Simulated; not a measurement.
# Calculated records

```json
{"subject": "Localised basis functions on bare Al-Cu alloy nanowire along [110] (38 atoms)", "lattice_ang": [[17.1, 0.0, 0.0], [0.0, 20.4551, 0.0], [0.0, 0.0, 5.2868]], "atoms": [["Cu", 0.3841, 0.3052, 0.2853], ["Cu", 0.3856, 0.3078, 0.7895], ["Cu", 0.2851, 0.3733, 0.0316], ["Al", 0.388, 0.4371, 0.2869], ["Cu", 0.2856, 0.3725, 0.5423], ["Cu", 0.3893, 0.4389, 0.786], ["Al", 0.2706, 0.5014, 0.0323], ["Al", 0.3911, 0.5659, 0.2916], ["Al", 0.2704, 0.5004, 0.5384], ["Cu", 0.3925, 0.563, 0.7922], ["Al", 0.2779, 0.6322, 0.0495], ["Cu", 0.3905, 0.6918, 0.3029], ["Cu", 0.2854, 0.6281, 0.5555], ["Cu", 0.3927, 0.687, 0.8002], ["Cu", 0.4948, 0.2458, 0.0429], ["Cu", 0.6103, 0.3058, 0.2827], ["Al", 0.4925, 0.2384, 0.5387], ["Al", 0.6149, 0.2961, 0.783], ["Al", 0.4967, 0.3703, 0.0332], ["Al", 0.6127, 0.4372, 0.2839], ["Al", 0.4967, 0.3676, 0.536], ["Al", 0.6135, 0.4342, 0.785], ["Cu", 0.4997, 0.5016, 0.0369], ["Cu", 0.6073, 0.5649, 0.2952], ["Cu", 0.4999, 0.5007, 0.5424], ["Al", 0.6092, 0.5663, 0.7943], ["Cu", 0.4997, 0.629, 0.0473], ["Cu", 0.6053, 0.6889, 0.3007], ["Cu", 0.4991, 0.6286, 0.547], ["Al", 0.6116, 0.6983, 0.7993], ["Al", 0.4955, 0.7591, 0.0525], ["Al", 0.4954, 0.7593, 0.5502], ["Al", 0.7314, 0.3685, 0.035], ["Al", 0.7311, 0.3691, 0.5325], ["Al", 0.732, 0.5044, 0.0363], ["Cu", 0.7227, 0.5016, 0.5327], ["Cu", 0.7153, 0.6303, 0.0609], ["Al", 0.7235, 0.6291, 0.5509]], "method": "Kohn-Sham DFT, PBE, PAW (set soft_2), plane waves (and 3 further levels or steps)", "program": "unnamed code", "settings_of_one_run": "cutoff 420 eV, 1×1×4 k-mesh, Fermi-Dirac occupations, smearing width 0.1 eV, threads 4, repeats 1×1×1, PAW set soft 2", "cost": "10 runs, 21 min in all on 4 threads of Arm Neoverse V1, shared host (the runs of this entry)", "notes": "The program’s warnings: xc potential rough in thin density. 21 levels are partly filled, by over 2 % (on the run’s k-points), as in a metal. The host structure and its lattice constant were typed by rule, without a check against the phase diagram. Beside vacuum, support functions can miss their usual error bounds without a warning.", "results": {"free_energy_per_atom": "-3581.0758 eV/atom", "r_m_s_force_component": "0.2003 eV/Å", "wall_time_of_the_10_dft_runs": "21 min"}}
```

[Logs are printed without paths, hosts, clocks, repeated set-up lines and the standing remarks that a program may print on its own settings, such as how far it seeks lower states.]

[Hosts, paths, dates, database ids (printed as entryN), source tags and the programs' standing remarks are cut or masked in the printed files.]
